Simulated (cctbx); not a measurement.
# Which space group?

Cell: a = 7.0710 Å, b = 6.3500 Å, c = 9.5490 Å, α = 90.00°, β = 96.47°, γ = 90.00°. Expected content of the cell: Fe8 S12 Be1.

The data are simulated with cctbx, not measured: Mo Kα, λ = 0.71073 Å, to d = 0.6 Å, 80 % of the full sphere, strongest reflection 5000 counts, noise from counting, a 1.5 % proportional error and a noise floor of 15 counts (s.d.); no absorption.

Tests on the unmerged data give:

```text
6593 reflections to d = 0.600 A
centring   violations  <I/sigma> of those
    A        627 of  3248      2.7
    B        628 of  3282      2.7
    C        571 of  3264      2.4
    I        458 of  3288      1.9
    R        848 of  4380      2.8
    F        913 of  4897      2.6
Laue class    unique    Rint  (classes that these axes allow; Friedel mates merged)
P -1             3974   0.138
P 1 2/m 1        2201   0.163
space group    extra absences  I>4sigma  <I/sigma>
P 1 2 1                 0          0         -  acentric
P 1 21 1                7          0       1.6  acentric
P 1 m 1                 0          0         -  acentric
P 1 2/m 1               0          0         -  centric
P 1 21/m 1              7          0       1.6  centric
Wilson B = 1.25 A^2   <|E^2-1|> = 0.757 (0.968 centric, 0.736 acentric)   E^2>4: 1.9 %
shell (A)         n   <I/sigma>
 9.49 - 1.20    294     11.6
 1.20 - 0.95    275      7.8
 0.95 - 0.83    284      4.1
 0.83 - 0.76    270      3.5
 0.76 - 0.70    264      2.6
 0.70 - 0.66    277      1.6
 0.66 - 0.63    263      1.5
 0.63 - 0.60    274      1.0
```

Q: Read the symmetry from these tables.

Every centring test has many violations, so the lattice is primitive.

Rint stays low (0.138 to 0.163) up to P 1 2/m 1, the highest class in these axes. It includes Bijvoet differences, since Friedel mates are merged.

5 settings pass the absence test. The most absences obeyed, 7, belong to P 1 21 1 and P 1 21/m 1, which absences can't tell apart.

⟨|E²−1|⟩ = 0.757 leans to a non-centrosymmetric structure. The Wilson B of 1.25 Å² means U ≈ 0.0158 Å².

The true group is P2 (no. 3), Laue class 2/m, non-centrosymmetric. It passes the tests but isn't the first choice, because the arrangement of the atoms makes further classes of reflections very weak or absent.

This is a model crystal, built by substitution and not relaxed, with assumed displacement parameters.

Run time: 0.37 s on 1 thread of Arm Neoverse N1, shared host (cctbx, space-group search, BeFe8S12).

[Logs are printed without paths, hosts, clocks, repeated set-up lines and the standing remarks that a program may print on its own settings, such as how far it seeks lower states.]
